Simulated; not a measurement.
## The HfGe2N4 monolayer between two gates

Wanted: Fermi level and gate voltage of the HfGe2N4 monolayer as it is charged.

Calculated with an electronic-structure code; plane-wave DFT, PBE-D3(BJ), built-in PAW.

### Step 1. The starting structure

The cell holds 7 atoms: 4 N, 2 Ge and 1 Hf. Its edges and angles: a = 3.020 Å, b = 3.020 Å, c = 46.447 Å, α = 90.0°, β = 90.0°, γ = 120.0°. Vacuum lies along c.

Coordinates:

```xyz
7
Lattice="3.0200 0.0000 0.0000 -1.5100 2.6154 0.0000 0.0000 0.0000 46.4470" Properties=species:S:1:pos:R:3
N     0.0000    0.0000   19.3500
Ge    0.0000    1.7436   19.9378
N     0.0000    1.7436   21.7778
Hf    0.0000    0.0000   23.2235
N     0.0000    1.7436   24.6692
Ge    0.0000    1.7436   26.5092
N     0.0000    0.0000   27.0970
```

### Step 2. Relaxing the slab

The starting cell is a guess, so the in-plane lattice and the atoms are relaxed first, with the slab cut off from its images along the normal.

input.yaml

```yaml
crystal:
  lattice:
    - [3.02, 0.0, 0.0]
    - [-1.51, 2.6153967194, 0.0]
    - [0.0, 0.0, 46.4469581177]
  atoms:
    - { symbol: "N", position: [0.0, 0.0, 0.4166042467] }
    - { symbol: Ge, position: [0.3333333333, 0.6666666667, 0.4292587703] }
    - { symbol: "N", position: [0.3333333333, 0.6666666667, 0.4688738511] }
    - { symbol: Hf, position: [0.0, 0.0, 0.5] }
    - { symbol: "N", position: [0.3333333333, 0.6666666667, 0.5311261489] }
    - { symbol: Ge, position: [0.3333333333, 0.6666666667, 0.5707412297] }
    - { symbol: "N", position: [0.0, 0.0, 0.5833957533] }
  periodic: [true, true, false]
kpoints:
  mp_grid: { grid: [12, 12, 1] }
hamiltonian:
  xc: pbe
  dispersion: d3bj
scf:
  occupations: { method: fermi_dirac, width: 0.05 }
  convergence: { dr2_threshold: 1.0e-09 }
relax:
  f_tol: 0.004
  max_steps: 90
  cell: {}
output:
  write_potential: true
  write_density: true
  volumetric_format: npy
```

Started as:

```
$ dft run input.yaml --threads 4 --pin off --max-ram 16384MiB --backend cpu --events-out ev --progress --plain --runs-dir out
```

Numbers of over 12 decimals in the logs are rounded to 6 here.

What it wrote:

```text
Warning: relax.cell: scf.convergence.dr2_threshold = 1e-9 eV is looser than the 2.22254309702e-10 eV advised for a relaxation that steers and ends on the stress (1e-10 eV for each atom of the cell: 7, times the square of relax.cell.stress_2d_tol = 0.05 N/m over 17.7 Å (the atoms' height at the walk's start and 5 Å past either face), 2.817e-2 GPa, over a crystal's default 0.05). What an SCF threshold leaves in a stress goes as its square root, and in the free energy as the threshold itself, and one threshold admits the most on a small cell: [figures from the program's tests cut] Set scf.convergence.dr2_threshold to 2.22254309702e-10 eV or tighter. [rest of the remark cut]
Engine: dft, aarch64-unknown-linux-gnu
Pseudopotentials: kind: paw
Pseudopotential: N, paw, valence charge 5, recommended cutoff 420 eV (normal), N.paw
Pseudopotential: Ge, paw, valence charge 14, recommended cutoff 420 eV (normal), Ge.paw
Pseudopotential: Hf, paw, valence charge 26, recommended cutoff 420 eV (normal), Hf.paw
Functional definition: PBE
  parameter kappa = 0.804
  parameter beta = 0.066725
  exchange = pbe_x(kappa = kappa, mu = beta*pi^2/3)
  correlation = pbe_c(beta = beta)
Crystal: 7 atoms, lattice volume = 366.861 Å³
Basis set: ecut = 420 eV, 7031 PW (Γ), exchange–correlation on 48×48×640 points (8 copies of the dense FFT grid, shifted against one another)
Bands: 45, of which v1, the nominal top of the filled ones, is band 37 counted from 1 (36 counted from 0)
Symmetry: 12 space group operations
Space group: P-6m2 (ITA 187), of the structure as read, at distance tolerance 7.2e-5 Å
k-points: 19 of 144 (time reversal used)
Non-local potential: N, projectors of the file, l = 0: 2, l = 1: 2, l = 2: 1
Non-local potential: Ge, projectors of the file, l = 0: 2, l = 1: 2, l = 2: 3, l = 3: 1
Non-local potential: Hf, projectors of the file, l = 0: 3, l = 1: 2, l = 2: 2, l = 3: 3
PAW form: soft (Blöchl's): semilocal exchange-correlation on the pseudo side does not see the compensation charge
PAW one-centre angular grid: N, 110 points (default); XC on 64 Gauss nodes
PAW one-centre angular grid: Ge, 590 points (default); XC on 64 Gauss nodes
PAW one-centre angular grid: Hf, 590 points (default); XC on 64 Gauss nodes
Initial density: superposition of atomic densities (neutral atoms: chi_scale 0, normalization atom), corrected by the library's trained network
Initial wavefunctions: pseudopotential atomic-orbital guess
Functional: x = pbe(κ = 0.804, μ = 0.219515), c = pbe(β = 0.066725)
SCF iter   1: F=—  HF=-25850.473994 eV  |F-HF|=—  |Δ(HF+E_count)|=         —  Δρ=4.07e-3  dr2=7.01e-2  ethr=1.77e-3  ⟨swp⟩=11.9  Hψ=5423  notcnv=0  defer=25
preconditioner: auto → Resta (q_TF=auto, 2.089 Å⁻¹)  ε∞=1.7  [insulator: Δε(μ)=0.842 eV  Ē_g=19.575 eV  σ=0.050 eV  W_gap=1.00  n_scr=30 (ndim 8)  ℏωp=16.5 eV  f_vac=0.765  D(μ)=0.00/eV (n_scr^D=0)  ε∞_Penn≈1.7  vacuum switching on, ρ_ref=2.8e-2 e/Å³]
SCF iter   2: F=—  HF=-25850.471582 eV  |F-HF|=—  |Δ(HF+E_count)|=   2.41e-3  Δρ=2.94e-3  dr2=3.61e-2  ethr=9.48e-5  ⟨swp⟩=4.2  Hψ=2369  notcnv=0  defer=46
SCF iter   3: F=—  HF=-25850.466181 eV  |F-HF|=—  |Δ(HF+E_count)|=   5.40e-3  Δρ=1.08e-3  dr2=3.82e-3  ethr=4.87e-5  ⟨swp⟩=3.0  Hψ=1566  notcnv=0  defer=46
SCF iter   4: F=—  HF=-25850.468112 eV  |F-HF|=—  |Δ(HF+E_count)|=   1.93e-3  Δρ=5.37e-4  dr2=4.02e-3  ethr=5.16e-6  ⟨swp⟩=3.4  Hψ=1991  notcnv=0  defer=46
SCF iter   5: F=—  HF=-25850.467600 eV  |F-HF|=—  |Δ(HF+E_count)|=   5.11e-4  Δρ=1.32e-4  dr2=3.01e-5  ethr=5.16e-6  ⟨swp⟩=3.0  Hψ=1260  notcnv=0  defer=46
SCF iter   6: F=—  HF=-25850.467663 eV  |F-HF|=—  |Δ(HF+E_count)|=   6.23e-5  Δρ=9.74e-5  dr2=1.63e-5  ethr=4.07e-8  ⟨swp⟩=4.2  Hψ=2343  notcnv=0  defer=46
SCF iter   7: F=—  HF=-25850.467668 eV  |F-HF|=—  |Δ(HF+E_count)|=   5.73e-6  Δρ=3.27e-5  dr2=2.51e-6  ethr=2.21e-8  ⟨swp⟩=2.8  Hψ=1733  notcnv=0  defer=46
SCF iter   8: F=—  HF=-25850.467735 eV  |F-HF|=—  |Δ(HF+E_count)|=   6.68e-5  Δρ=1.02e-5  dr2=2.82e-7  ethr=3.39e-9  ⟨swp⟩=3.7  Hψ=1898  notcnv=0  defer=46
SCF iter   9: F=—  HF=-25850.467735 eV  |F-HF|=—  |Δ(HF+E_count)|=   7.47e-8  Δρ=3.59e-6  dr2=3.07e-8  ethr=3.81e-10  ⟨swp⟩=3.0  Hψ=1819  notcnv=0  defer=46
SCF iter  10: F=—  HF=-25850.467735 eV  |F-HF|=—  |Δ(HF+E_count)|=   2.75e-8  Δρ=9.37e-7  dr2=2.47e-9  ethr=4.15e-11  ⟨swp⟩=3.7  Hψ=2142  notcnv=0  defer=46
SCF iter  11: F=-25850.467735 eV  HF=-25850.467735 eV  |F-HF|=5.57e-10  |Δ(HF+E_count)|=   5.87e-9  Δρ=4.56e-7  dr2=9.77e-10  ethr=1.35e-12  ⟨swp⟩=13.4  Hψ=7727  notcnv=0
SCF 1 converged in 11 iterations: F = -25850.467735 eV  dr2 = 9.77e-10
  greatest PAW one-centre occupation: 0.999 electrons in one spin orbital (limit 2), on the Ge atom at site 1 (counted from 0), in its partial waves of l = 2
relax step   1: F+E_penalty+E_count = -25850.46773513 eV  Δ(F+E_penalty+E_count) = +0.000e0 eV  max|allowed force component| = 4.086e0 eV/Å  Δτ_max = 0.0000 Å  P = +17.310 N/m  Ω = 366.861 Å³  fix = [c, alpha, beta]  reactions: c +0.000 N/m  (11 SCF iters, accepted)
Crystal: 7 atoms, lattice volume = 378.939 Å³
Basis set: ecut = 420 eV, 7367 PW (Γ), exchange–correlation on 48×48×640 points (8 copies of the dense FFT grid, shifted against one another)
Initial density: handed on by an earlier stage of this run
Initial wavefunctions: those handed on with the density
iter 1 solved again at ethr=1.60e-3 eV; its pass at ethr=3.10e-3 eV (dr2=1.18e0 eV) is discarded
SCF iter   1: F=—  HF=-25851.868867 eV  |F-HF|=—  |Δ(HF+E_count)|=         —  Δρ=1.69e-2  dr2=1.19e0  ethr=1.60e-3  ⟨swp⟩=2.9  Hψ=6208  notcnv=0
preconditioner: auto → Resta (q_TF=auto, 2.078 Å⁻¹)  ε∞=1.7  [insulator: Δε(μ)=1.528 eV  Ē_g=19.654 eV  σ=0.050 eV  W_gap=1.00  n_scr=30 (ndim 8)  ℏωp=16.2 eV  f_vac=0.776  D(μ)=0.00/eV (n_scr^D=0)  ε∞_Penn≈1.7  vacuum switching on, ρ_ref=2.8e-2 e/Å³]
SCF iter   2: F=—  HF=-25851.653749 eV  |F-HF|=—  |Δ(HF+E_count)|=   2.15e-1  Δρ=7.61e-3  dr2=3.89e-1  ethr=1.60e-3  ⟨swp⟩=5.4  Hψ=2571  notcnv=0  defer=38
SCF iter   3: F=—  HF=-25851.592726 eV  |F-HF|=—  |Δ(HF+E_count)|=   6.10e-2  Δρ=5.39e-3  dr2=9.07e-2  ethr=5.26e-4  ⟨swp⟩=6.0  Hψ=1963  notcnv=0  defer=49
SCF iter   4: F=—  HF=-25851.585752 eV  |F-HF|=—  |Δ(HF+E_count)|=   6.97e-3  Δρ=2.61e-3  dr2=2.28e-2  ethr=1.23e-4  ⟨swp⟩=3.8  Hψ=1746  notcnv=0  defer=46
SCF iter   5: F=—  HF=-25851.582076 eV  |F-HF|=—  |Δ(HF+E_count)|=   3.68e-3  Δρ=9.22e-4  dr2=1.75e-3  ethr=3.08e-5  ⟨swp⟩=3.2  Hψ=1714  notcnv=0  defer=47
SCF iter   6: F=—  HF=-25851.582203 eV  |F-HF|=—  |Δ(HF+E_count)|=   1.27e-4  Δρ=2.58e-4  dr2=1.26e-4  ethr=2.37e-6  ⟨swp⟩=3.4  Hψ=1764  notcnv=0  defer=47
[...]
relax step   7: F+E_penalty+E_count = -25851.71747928 eV  Δ(F+E_penalty+E_count) = -2.790e-2 eV  max|allowed force component| = 2.591e-3 eV/Å  Δτ_max = 0.0000 Å  P = +0.583 N/m  Ω = 393.751 Å³  fix = [c, alpha, beta]  reactions: c +0.000 N/m  stress off target by 5.83e-1 N/m on what of the cell is left free  SCF on the basis re-selected at this cell (its energy is not comparable with the rows above)  (10 SCF iters)
[...]
relax step   8: F+E_penalty+E_count = -25851.71727228 eV  Δ(F+E_penalty+E_count) = +2.070e-4 eV  max|allowed force component| = 2.584e-3 eV/Å  Δτ_max = 0.0019 Å  P = +0.051 N/m  Ω = 394.571 Å³  energy of the carried Pulay correction = -5.517e-4 eV  fix = [c, alpha, beta]  reactions: c +0.000 N/m  (8 SCF iters, accepted)
[...]
relax step   9: F+E_penalty+E_count = -25851.71722571 eV  Δ(F+E_penalty+E_count) = +4.657e-5 eV  max|allowed force component| = 1.115e-5 eV/Å  Δτ_max = 0.0001 Å  P = +0.000 N/m  Ω = 394.644 Å³  energy of the carried Pulay correction = -6.008e-4 eV  fix = [c, alpha, beta]  reactions: c +0.000 N/m  (5 SCF iters, accepted)
iter 1 solved again at ethr=9.99e-8 eV; its pass at ethr=3.10e-3 eV (dr2=7.39e-5 eV) is discarded
SCF iter   1: F=—  HF=-25851.714210 eV  |F-HF|=—  |Δ(HF+E_count)|=         —  Δρ=9.85e-5  dr2=8.28e-7  ethr=9.99e-8  ⟨swp⟩=6.9  Hψ=9721  notcnv=0
preconditioner: auto → Resta (q_TF=auto, 2.064 Å⁻¹)  ε∞=1.7  [insulator: Δε(μ)=1.643 eV  Ē_g=19.449 eV  σ=0.050 eV  W_gap=1.00  n_scr=30 (ndim 8)  ℏωp=15.9 eV  f_vac=0.774  D(μ)=0.00/eV (n_scr^D=0)  ε∞_Penn≈1.7  vacuum switching on, ρ_ref=2.7e-2 e/Å³]
SCF iter   2: F=—  HF=-25851.716400 eV  |F-HF|=—  |Δ(HF+E_count)|=   2.19e-3  Δρ=4.93e-5  dr2=2.29e-7  ethr=1.12e-9  ⟨swp⟩=4.1  Hψ=2245  notcnv=0
SCF iter   3: F=—  HF=-25851.717759 eV  |F-HF|=—  |Δ(HF+E_count)|=   1.36e-3  Δρ=8.13e-6  dr2=1.57e-7  ethr=3.09e-10  ⟨swp⟩=4.8  Hψ=2495  notcnv=0
SCF iter   4: F=—  HF=-25851.717837 eV  |F-HF|=—  |Δ(HF+E_count)|=   7.79e-5  Δρ=6.75e-7  dr2=4.84e-9  ethr=2.12e-10  ⟨swp⟩=3.4  Hψ=1729  notcnv=0
iter 5 met the thresholds in force, and the SCF goes on: an eigenvalue changes by 2.23 meV, over its tolerance of 1.27 meV (output.eigenvalues, Limitations)
SCF iter   5: F=-25851.717839 eV  HF=-25851.717839 eV  |F-HF|=2.88e-7  |Δ(HF+E_count)|=   1.48e-6  Δρ=2.69e-7  dr2=9.51e-10  ethr=1.35e-12  ⟨swp⟩=22.9  Hψ=8568  notcnv=0
iter 6 met the thresholds in force, and the SCF goes on: an eigenvalue changes by 1.81 meV, over its tolerance of 1.05 meV (output.eigenvalues, Limitations)
SCF iter   6: F=-25851.717839 eV  HF=-25851.717839 eV  |F-HF|=1.33e-7  |Δ(HF+E_count)|=   1.57e-7  Δρ=1.61e-7  dr2=2.44e-10  ethr=1.29e-12  ⟨swp⟩=10.6  Hψ=6235  notcnv=0
Mixer restart at iter 6: flushing history
SCF iter   7: F=-25851.717839 eV  HF=-25851.717839 eV  |F-HF|=2.74e-9  |Δ(HF+E_count)|=   1.33e-7  Δρ=5.53e-7  dr2=3.61e-9  ethr=1.00e-12  ⟨swp⟩=3.4  Hψ=1817  notcnv=0  κ⁻¹=1.0e0(r=1)
SCF iter   8: F=-25851.717839 eV  HF=-25851.717839 eV  |F-HF|=2.76e-10  |Δ(HF+E_count)|=  5.97e-10  Δρ=8.06e-8  dr2=6.52e-11  ethr=1.00e-12  ⟨swp⟩=11.5  Hψ=7076  notcnv=0
SCF 10 converged in 8 iterations: F = -25851.717839 eV  dr2 = 6.52e-11
relax step  10: F+E_penalty+E_count = -25851.71783917 eV  Δ(F+E_penalty+E_count) = -6.135e-4 eV  max|allowed force component| = 8.377e-5 eV/Å  Δτ_max = 0.0000 Å  P = +0.004 N/m  Ω = 394.644 Å³  fix = [c, alpha, beta]  reactions: c +0.000 N/m  stress off target by 4.28e-3 N/m on what of the cell is left free  SCF on the basis re-selected at this cell (its energy is not comparable with the rows above)  (8 SCF iters)
basis re-selected at this cell: Δ(F+E_penalty+E_count) = -6.135e-4 eV, ΔP = +0.004 N/m vs the last step (what re-selecting the basis moved, of the pressure what is left beyond the Pulay correction that the steps carried, after the strain that the cell walked since its last selection, with what the two solves' SCF thresholds leave and, on support functions, any second-order correction that the steps lacked; it is no m [...]
WARN: The output density's exchange-correlation potential varies sharply where the density is thin. Do not read a vacuum level from v_tot or v_xc, or from such a field of the output density. On a cell that repeats whose density bears no net charge and no dipole along the vacuum's axis use v_es (v_loc + v_h of the components); under efield.dipole_correction with no amplitude use v_es + v_field, which holds any externa [...]
SCF converged after 8 iterations
an eigenvalue changed by more than its tolerance at an iteration that met the thresholds in force, so the SCF went on 2 times, its first undamped step at iteration 6: the last check found none over its tolerance
Free energy (F): -25851.717839 eV
Harris-Foulkes:  -25851.717839 eV  (|F-HF|=2.76e-10)
Internal energy: -25851.717839 eV  (E = F + TS)
E sigma→0 (E₀):  -25851.717839 eV
Fermi energy:    -5.921029 eV
--- Per-component energies (eV) ---
  E_band       = -1618.197376
  E_kinetic    = 1170.140291
  E_local      = -526095.727766  (includes V_loc(G=0)·N_el)
  E_nonlocal   = -214.243041
  E_hartree    = 261758.694735
  E_xc         = -691.192455
  E_vxc        = -700.897207  (∫ρ·V_xc dr)
  E_paw        = -11485.604197  (= ΣΔE_a)
  E_vpaw       = 705.142689  (= ΣTr[D̂ρ^β])
  E_aug_tail   = 0.000891  (compensation charges beyond the density's cutoff)
  E_ewald      = 249707.732201
  E_disp       = -1.518499  (pairwise vdW)
  E_smearing   = -0.000000  (= −TS)
  E_closure    = -0.000000  (closes the sum)
  Σ components = -25851.717839   (vs F -25851.717839, Δ=0.00e0)
--- Forces (eV/Å), atoms counted from 1 ---
  atom   1  N      0.00000000    -0.00000000    -0.00006563
  atom   2  Ge    -0.00000000     0.00000000     0.00004873
  atom   3  N      0.00000000    -0.00000000     0.00008377
  atom   4  Hf     0.00000000    -0.00000000     0.00000000
  atom   5  N      0.00000000    -0.00000000    -0.00008377
  atom   6  Ge    -0.00000000     0.00000000    -0.00004873
  atom   7  N      0.00000000    -0.00000000     0.00006563
  max |Σ_I F_I| component: 1.41e-15 eV/Å
--- 2D stress c σ (N/m, compression-positive) ---
        0.004276       0.000000       0.000000
        0.000000       0.004276       0.000000
        0.000000       0.000000       0.000000
  P = ½ c Tr σ = 0.0043 N/m
--- Band table (eV; the first three rows and the last of 19) ---
  k-point 0: bands = [... 33 lower, -8.3678, -7.3534, -7.3534, -7.0794, -5.1443, -4.0864, -2.4247, -1.5075, ... 4 higher]
  k-point 1: bands = [... 33 lower, -8.3969, -7.5170, -7.4581, -6.8986, -4.6450, -3.7225, -2.8240, -1.1120, ... 4 higher]
  k-point 2: bands = [... 33 lower, -8.2319, -7.7720, -7.7294, -6.9019, -4.0951, -3.2722, -3.0537, -0.7111, ... 4 higher]
  k-point 18: bands = [... 33 lower, -8.9766, -8.8271, -7.4767, -6.7875, -4.2254, -1.7682, -0.6969, -0.6833, ... 4 higher]
  the weakly bound empty levels are not read free of the cell's end (no_gap_told)
--- Relaxed structure (8 steps of the walk, 8 accepted, 2 SCFs on fresh bases) ---
  F+E_penalty+E_count = -25851.71783917 eV   max|allowed force component| = 8.377e-5 eV/Å   (the final SCF, on the basis selected at the relaxed cell)
  cell:  # Å, volume = 394.6436 Å³
    - [3.132266, 0, 0.0]
    - [-1.566133, 2.712622, 0.0]
    - [0.0, 0.0, 46.4469581177]
  atoms:
    - { symbol: N, position: [1.0573552618554993e-17, -5.135725556199064e-17, 0.421052] }
    - { symbol: Ge, position: [0.333333, 0.666667, 0.433504] }
    - { symbol: N, position: [0.333333, 0.666667, 0.473754] }
    - { symbol: Hf, position: [1.0573552618555e-17, -5.135725556199064e-17, 0.5] }
    - { symbol: N, position: [0.333333, 0.666667, 0.526246] }
    - { symbol: Ge, position: [0.333333, 0.666667, 0.566496] }
    - { symbol: N, position: [1.0573552618554993e-17, -5.135725556199064e-17, 0.578948] }
```

It took 1.9 min on 4 threads of Arm Neoverse V1, shared host; peak memory 0.91 GiB; 7.4 min of CPU time.

Step by step:

```
step  energy less that of the first step (eV)  largest force component (eV/Å)  volume (Å³)
   1                                   0.0000                          4.0862       366.86
   2                                  -1.1146                          0.3414       378.94
   3                                  -1.2177                          0.2318       391.67
   4                                  -1.2211                          0.1130       393.50
   5                                  -1.2218                          0.0086       393.77
   6                                  -1.2218                          0.0004       393.75
  7*                                  -1.2497                          0.0026       393.75
   8                                  -1.2495                          0.0026       394.57
   9                                  -1.2495                          0.0000       394.64
 10*                                  -1.2501                          0.0001       394.64
```

Relaxation steps marked * repeat the geometry before them on a plane-wave basis chosen anew for their cell, so energy and pressure can jump there.

The run keeps the 12 symmetry operations that it works with, so distortions that break them were not tested.

```
cell as run  before  after  change
      a (Å)   3.020  3.132  +3.7 %
      b (Å)   3.020  3.132  +3.7 %
```

The atoms that moved most (Å, along periodic axes as changes of fractional coordinates times the final cell, across vacuum about the mean position):

```
atom     dx     dy      dz  length
  N3  0.000  0.000   0.227   0.227
  N5  0.000  0.000  -0.227   0.227
  N1  0.000  0.000   0.207   0.207
  N7  0.000  0.000  -0.207   0.207
 Ge2  0.000  0.000   0.197   0.197
 Ge6  0.000  0.000  -0.197   0.197
```

The relaxed structure:

```xyz
7
Lattice="3.1323 0.0000 0.0000 -1.5661 2.7126 0.0000 0.0000 0.0000 46.4470" Properties=species:S:1:pos:R:3
N     0.0000    0.0000   19.5566
Ge    0.0000    1.8084   20.1349
N     0.0000    1.8084   22.0044
Hf    0.0000    0.0000   23.2235
N     0.0000    1.8084   24.4425
Ge    0.0000    1.8084   26.3120
N     0.0000    0.0000   26.8904
```

The lattice constant a goes from 3.020 to 3.132 Å.

[end of part 1 of 4]

[Logs are printed without paths, hosts, clocks, repeated set-up lines and the standing remarks that a program may print on its own settings, such as how far it seeks lower states.]

[Hosts, paths, dates, database ids (printed as entryN), source tags and the programs' standing remarks are cut or masked in the printed files.]

[Maps of the electrostatic potential energy from the program leave out the sawtooth potential of an applied field or a dipole correction, so their vacuum need not be flat; planar profiles and work functions include it.]
